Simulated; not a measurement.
# Random alloy of the zinc-blende GaP-GaAs line, x = 0.25 (64 atoms): geometry optimisation, part 2 of 2

Wanted: the relaxed structure of random alloy of the zinc-blende GaP-GaAs line, x = 0.25 (64 atoms) and its electronic structure.

Kohn-Sham DFT, PBE, PAW (set soft_2), plane waves.

The cell: 32 Ga, 24 P and 8 As. The host structure and its lattice constant were typed by rule, without a check against the phase diagram. Only the Γ point is sampled in the main run, in a cell whose shortest periodic width is 11 Å.

So far. Step 3 (Cell and atoms relaxed): The relaxation changed the energy by -14.4 meV/atom, and atoms moved by 0.058 Å r.m.s., 0.11 Å at most. Step 6 (K-mesh 2×2×2): Forces differ from those of the single point at the relaxed geometry by 9.7 meV/Å r.m.s.; the energy by -79 meV/atom, the pressure by -0.30 GPa and the gap by +0.013 eV. It took 3.7 min and 8 cycles; the reference's time can't be set against it, since the two runs asked for unlike analyses.

**7. Functional HSE06**

HSE06 mixes in a quarter of exact exchange at short range, which counters self-interaction, at a higher cost.

This step: Kohn-Sham DFT, HSE06, PAW (set soft_2), plane waves.

input.yaml reads:

```yaml
crystal:
  lattice:
    - [11.14338, -8.0e-05, -0.00014]
    - [-8.0e-05, 11.1431, -0.00021]
    - [-0.00014, -0.00021, 11.14255]
  atoms:
    [... the 64 atom lines of step 5 ...]
kpoints:
  mp_grid: { grid: [1, 1, 1] }
hamiltonian:
  xc: hse06
scf:
  occupations: { method: fermi_dirac, width: 0.025 }
output:
  forces: true
  stress: true
  populations: true
  dos:
    method: { smearing: { sigma: 0.08 } }
    de: 0.05
    projected: { site_lists: { As: [As], Ga: [Ga], P: [P] } }
  eigenvalues: true
```

Run with:

```sh
$ dft run input.yaml --threads 4 --pin off --max-ram 8192MiB --backend cpu --events-out ev --progress --plain --runs-dir out
```

Wall time 6.7 min (4 threads of Arm Neoverse V1, shared host); peak memory 4.4 GiB.

The program notes that the exchange threshold is loose for the stress and the SCF threshold is loose for the stress.

Geometry and reference: those of the single point at the relaxed geometry.

Forces differ from those of the single point at the relaxed geometry by 13 meV/Å r.m.s.; the pressure by -1.9 GPa and the gap by +0.96 eV. It took 6.7 min and 24 cycles; the reference's time can't be set against it, since the two runs asked for unlike analyses.

Read from the output:

```
free energy                                      : -178102.4206 eV
free energy per atom                             : -2782.8503 eV/atom
SCF cycles                                       : 24
pressure                                         : -1.929 GPa
r.m.s. force component                           : 0.01305 eV/Å
longest force                                    : 0.0436 eV/Å
Fermi energy                                     : 7.589 eV
gap (highest filled to lowest empty level) : 2.1 eV
spilling of the projection                       : 0.00226
```

Löwdin charges by element (they lack the spilled electrons, 0.023 e an atom on average):

```tsv
element	coordination	atoms	mean charge (e)	spread	least	most
As	all	8	-0.0854	0.0011	-0.087	-0.0839
Ga	all	32	0.121	0.0033	0.113	0.129
P	all	24	-0.071	0.002	-0.0752	-0.0658
```

States in the cell by windows of 1 eV, zero at the Fermi level; the larger projections on atomic orbitals stand beside the total:

```tsv
from (eV)	to (eV)	total	P p	Ga p	Ga s	As p
-10	-9	0.0	0.0	0.0	0.0	0.0
-9	-8	19.8	7.4	1.5	8.7	1.8
-8	-7	6.8	2.2	0.3	3.3	0.9
-7	-6	23.4	7.9	2.6	7.5	2.4
-6	-5	10.8	4.4	0.5	2.9	0.9
-5	-4	49.4	22.8	17.1	1.6	6.9
-4	-3	12.1	6.1	4.0	0.0	1.9
-3	-2	62.1	33.5	16.3	0.0	11.6
-2	-1	6.8	3.5	1.0	0.0	2.2
-1	0	0.8	0.5	0.1	0.0	0.2
0	1	0.6	0.0	0.0	0.3	0.0
1	2	33.4	4.0	10.9	8.7	1.3
2	3	24.0	4.2	8.4	5.2	1.4
3	4	18.0	2.6	7.5	1.8	0.8
4	5	40.0	10.1	14.7	4.6	2.9
```

Between -26 and -10 eV lie 384 more states.

The stored curve holds about 576 of the 656 electrons; the rest, give or take the few that broadening carries across the Fermi level, lie in deeper levels below its range.

The levels nearest the highest filled one (over half full), pooled over k-points and spins:

```tsv
level less the highest filled one (eV)	occupation
-1.01	2
-0.999	2
-0.954	2
-0.0128	2
-0.0064	2
0	2
2.10	0
2.18	0
2.18	0
2.18	0
2.19	0
2.22	0
```

**8. Functional r2SCAN (500 eV)**

The meta-GGA r2SCAN uses the kinetic energy density as well as the density and its gradient. Besides, the cutoff goes from 420 to 500 eV.

This step: Kohn-Sham DFT, r2SCAN, PAW (set soft_2), plane waves.

input.yaml: that of step 7 with these lines changed.

```diff
@@ -10,3 +10,3 @@
 hamiltonian:
-  xc: hse06
+  xc: r2scan
 scf:
```

It took 60 s on 4 threads; peak memory 4.2 GiB.

Geometry and reference: those of the single point at the relaxed geometry.

Forces differ from those of the single point at the relaxed geometry by 15 meV/Å r.m.s.; the pressure by -2.5 GPa and the gap by +0.49 eV. It took 60 s and 9 cycles; the reference's time can't be set against it, since the two runs asked for unlike analyses.

**9. Functional PBEsol**

PBEsol restores the gradient expansion of exchange for slowly varying densities and usually gives shorter bonds in solids than PBE.

This step: Kohn-Sham DFT, PBEsol, PAW (set soft_2), plane waves.

input.yaml: that of step 8 with these lines changed.

```diff
@@ -10,3 +10,3 @@
 hamiltonian:
-  xc: r2scan
+  xc: pbesol
 scf:
```

Elapsed: 23 s, on 4 threads; peak memory 1.8 GiB; 87 s of CPU time.

Geometry and reference: those of the single point at the relaxed geometry.

Forces differ from those of the single point at the relaxed geometry by 7.5 meV/Å r.m.s.; the pressure by -2.9 GPa and the gap by -0.079 eV.

**10. What each setting buys**

Differences are against the single point at the relaxed geometry (Kohn-Sham DFT, PBE, PAW (set soft_2), plane waves), whose r.m.s. force component is 0.00105 eV/Å. Energies are set beside the reference only for runs with its functional, potentials and electron count. Times are for 4 threads of Arm Neoverse V1, shared host. The reference's time includes grids, which some other runs skip.

```tsv
run	Δ force, r.m.s. (meV/Å)	Δ energy (meV/atom)	Δ pressure (GPa)	Δ gap (eV)	cycles	time	host memory (GiB)
reference	-	-	-	-	9	24 s	1.8
k-mesh 2×2×2	9.72	-79.5	-0.300	0.0133	8	3.7 min	6.1
functional HSE06	13.1	-	-1.93	0.961	24	6.7 min	4.4
functional r2SCAN (500 eV)	14.6	-	-2.51	0.495	9	60 s	4.2
functional PBEsol	7.47	-	-2.87	-0.0786	8	23 s	1.8
```

**11. Results**

| Property | Result |
| --- | --- |
| energy change in the relaxation | -14.39 meV/atom |
| r.m.s. displacement | 0.058 Å |
| largest displacement | 0.108 Å |
| free energy per atom | -2782.2305 eV/atom |
| density | 4.289 g/cm³ |
| pressure | 0.003924 GPa |
| r.m.s. force component | 0.00105 eV/Å |
| gap (highest filled to lowest empty level) | 1.138 eV |
| wall time of the 7 DFT runs | 14 min |

What this shows: Relaxation lowers the energy by 14.4 meV/atom and moves atoms by 0.058 Å r.m.s.; the r.m.s. force component goes from 0.34 to 0.0010 eV/Å. Displacements are taken in the final cell, so they leave out its strain. By the final cutoffs no bond was broken or made. The cell grew by 0.1 % in volume. From the first step to the last the energy fell by 0.921 eV, across changes of basis, and the largest move was 0.11 Å (Ga41, with 1 other atom within 2 % of it). The Ga-As bonds change most in mean length: from 2.409 Å (spread 0.024) to 2.461 Å (spread 0.006). With the cutoffs above, all As atoms have 4, all Ga atoms have 4 and all P atoms have 4 bonded neighbours. The highest filled and lowest empty levels differ by 1.14 eV (at Γ alone); a semilocal functional tends to put such gaps too low.

Among the changes of functional, dispersion, potentials or spin set against this reference, functional r2SCAN (500 eV) moves the forces most, by 15 meV/Å r.m.s. The gap changes by +0.96 eV with HSE06.

[Logs are printed without paths, hosts, clocks, repeated set-up lines and the standing remarks that a program may print on its own settings, such as how far it seeks lower states.]

[Hosts, paths, dates, database ids (printed as entryN), source tags and the programs' standing remarks are cut or masked in the printed files.]
